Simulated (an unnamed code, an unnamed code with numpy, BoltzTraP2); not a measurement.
# RbAgBr2 (invented, started as CuAu-ordered zincblende): deformation potentials from strained cells, part 2 of 2

What does a small strain do to the gap and valleys of RbAgBr2 (invented, started as CuAu-ordered zincblende)? The cell was relaxed beforehand at this level; its volume lies 16.0 % under that of the starting entry.

unnamed code; DFT PBE, scalar-relativistic, plane waves, PAW.

So far. Step 5 (Strained cell: uniform, -0.5 %): The pressure is 0.32 GPa.

### 8. Strained cell: along z, +0.5 % (continued)

From the run's Fermi level; bands 1 to 21 are filled. Levels at the listed points:

| k1 | k2 | k3 | band 19 (eV) | band 20 (eV) | band 21 (eV) | band 22 (eV) | band 23 (eV) | band 24 (eV) |
| --- | --- | --- | --- | --- | --- | --- | --- | --- |
| 0 | 0 | 0 | -2.167 | -2.157 | -2.157 | 0.0978 | 3.451 | 4.399 |
| 0.5 | 0.5 | 0.5 | -2.272 | -1.766 | -0.0978 | 2.023 | 4.748 | 4.899 |

### 9. Strained cell: along z, -0.5 %

The same strain reversed: the difference of the two runs gives the linear term.

The cell differs from the one that the last finished run ended in (c 4.600 → 4.554 Å).

input.yaml

```yaml
crystal:
  lattice:
    - [5.5657747582, 0.0, 0.0]
    - [0.0, 5.5657747582, 0.0]
    - [0.0, 0.0, 4.5544031494]
  atoms:
    - { symbol: Rb, position: [0.0, 0.0, 0.0] }
    - { symbol: Ag, position: [0.5, 0.5, 0.5] }
    - { symbol: Br, position: [0.0, 0.5, 0.5004329487] }
    - { symbol: Br, position: [0.5, 0.0, 0.4995670513] }
kpoints:
  mp_grid: { grid: [6, 6, 6] }
hamiltonian:
  xc: pbe
scf:
  occupations: { method: gaussian, width: 0.01 }
  n_extra_bands: 7
output:
  forces: true
  stress: true
  eigenvalues: true
  eigenstates: { kpoints: [[0.0, 0.0, 0.0], [0.5, 0.5, 0.5]] }
  write_potential: true
  volumetric_format: npy
relax:
  adjacent_minimum: "off"
  f_tol: 0.002
  max_steps: 30
```

The run is started by

```console
dft run input.yaml --threads 2 --pin off --max-ram 5120MiB --backend cpu --events-out ev --progress --plain --runs-dir out
```

Numbers of over 12 decimals in the logs are rounded to 6 here.

Log:

```text
[...]
Crystal: 4 atoms, lattice volume = 141.086 Å³
Basis set: ecut = 420 eV, 2771 PW (Γ), exchange–correlation on 80×80×64 points (8 copies of the dense FFT grid, shifted against one another)
Bands: 28, of which v1, the nominal top of the filled ones, is band 21 counted from 1 (20 counted from 0)
Symmetry: 8 space group operations
[...]
k-point 39: bands = [... 17 lower, 2.1858, 2.1858, 2.6902, 4.3656, 6.4748, 9.2366, 9.3699, 9.3699, ... 3 higher]
--- Relaxed structure (2 steps of the walk, 2 accepted, 0 SCFs on fresh bases) ---
  F+E_penalty+E_count = -16428.34836197 eV   max|allowed force component| = 1.957e-4 eV/Å
  atoms:
    - { symbol: Rb, position: [0.0, 0.0, 0.0] }
    - { symbol: Ag, position: [0.5, 0.5, 0.5] }
    - { symbol: Br, position: [0.0, 0.5, 0.500433] }
    - { symbol: Br, position: [0.5, 0.0, 0.4995670513] }
[key lines of the parts left out:]
SCF converged after 4 iterations
Free energy (F): -16428.348362 eV
Fermi energy:    4.458520 eV
P = ⅓ Tr σ = 0.0507 GPa (0.507 kbar)
```

Wall time 4 s (2 threads of AMD EPYC 9R45, shared host); peak memory 0.51 GiB.

From the run's Fermi level; bands 1 to 21 are filled. Levels at the listed points:

```csv
k1,k2,k3,band 19 (eV),band 20 (eV),band 21 (eV),band 22 (eV),band 23 (eV),band 24 (eV)
0,0,0,-2.156,-2.156,-2.142,0.0929,3.471,4.436
0.5,0.5,0.5,-2.273,-1.768,-0.0929,2.016,4.778,4.911
```

### 10. Deformation potentials

Levels of different cells share no zero. Differences between bands need none; single edges are taken against the potential at the nuclei and a deep semicore band.

This step: DFT PBE, scalar-relativistic, plane waves, PAW (unnamed code with numpy post-processing).

Numbers from this step:

```
modulus for uniform scaling (Voigt)     : 19.8 GPa
conduction volume potential             : -1.505 eV, from the deepest semicore band
valence volume potential                : -4.033 eV, from the deepest semicore band
longitudinal constants                  : 42.4, 42.4, 15.9 GPa, along x, y and z of the run's Cartesian frame, ions relaxed
effective acoustic potentials           : 2.03, 4.26 eV, electrons and holes, as the scattering model takes them: the volume part, with a shear part where a uniaxial potential or b and d were obtained; below cubic symmetry the r.m.s. over the strain directions that were run, each counted once
bulk modulus                            : 13 GPa
volume deformation potential of the gap : 2.529 eV, dE_gap/dlnV
pressure coefficient of the gap         : -121.9 meV/GPa
```

Central differences at +-0.005; hydro per unit volume strain; mean over a degenerate set; potential at the nuclei: smooth potential under a Gaussian of 0.2 Å, mean over atoms; neither reference gives absolute potentials. Deformation, by row:

| strain | band | point | kx (Å⁻¹) | ky (Å⁻¹) | kz (Å⁻¹) | dE/d(strain), from the electrostatic potential at the nuclei (eV) | the same from the deepest semicore band (eV) | lowest branch less the mean (eV) | highest branch less the mean (eV) |
| --- | --- | --- | --- | --- | --- | --- | --- | --- | --- |
| hydro | conduction | Γ | 0 | 0 | 0 | -1.288 | -1.505 | - | - |
| hydro | valence | A | -0.564 | -0.564 | -0.686 | -3.816 | -4.033 | - | - |
| xx | conduction | Γ | 0 | 0 | 0 | -2.873 | -2.719 | - | - |
| xx | valence | A | -0.564 | -0.564 | -0.686 | -6.179 | -6.025 | - | - |
| zz | conduction | Γ | 0 | 0 | 0 | 1.884 | 0.936 | - | - |
| zz | valence | A | -0.564 | -0.564 | -0.686 | 0.913 | -0.036 | - | - |

One per cent more volume, by uniform scaling, moves the gap of 0.19 eV by +25 meV.

### 11. Results

```
modulus for uniform scaling (Voigt)     : 19.8 GPa
conduction volume potential             : -1.505 eV, from the deepest semicore band
valence volume potential                : -4.033 eV, from the deepest semicore band
longitudinal constants                  : 42.4, 42.4, 15.9 GPa, along x, y and z of the run's Cartesian frame, ions relaxed
effective acoustic potentials           : 2.03, 4.26 eV, electrons and holes, as the scattering model takes them: the volume part, with a shear part where a uniaxial potential or b and d were obtained; below cubic symmetry the r.m.s. over the strain directions that were run, each counted once
bulk modulus                            : 13 GPa
volume deformation potential of the gap : 2.529 eV, dE_gap/dlnV
pressure coefficient of the gap         : -121.9 meV/GPa
```

In words: The gap changes by 2.53 eV per unit of uniform volume strain, and by -122 meV per GPa of hydrostatic pressure. Uniform shrinking of the cell narrows the gap. Pressure strains the axes unevenly, the soft one most, so the pressure coefficient follows from the strain along each axis and is not the volume potential over the bulk modulus. Differences between bands need no reference. Shifts of a single edge depend on the reference, and neither one used here is absolute. Spin–orbit coupling is left out, which can shift and split bands of the heavier elements. The structure was built on a prototype and is not known to exist; its stability against other structures was not tested. Below cubic symmetry pressure strains the axes unequally, so the pressure coefficient is built from the potentials along the axes and differs from −a/B. The relaxation ended in space group P4/mmm.

[Launcher and loader lines and one remark on files are left out of these logs.]

[Logs are printed without paths, hosts, clocks, repeated set-up lines and the standing remarks that a program may print on its own settings, such as how far it seeks lower states.]

[Hosts, paths, dates, database ids (printed as entryN), source tags and the programs' standing remarks are cut or masked in the printed files.]
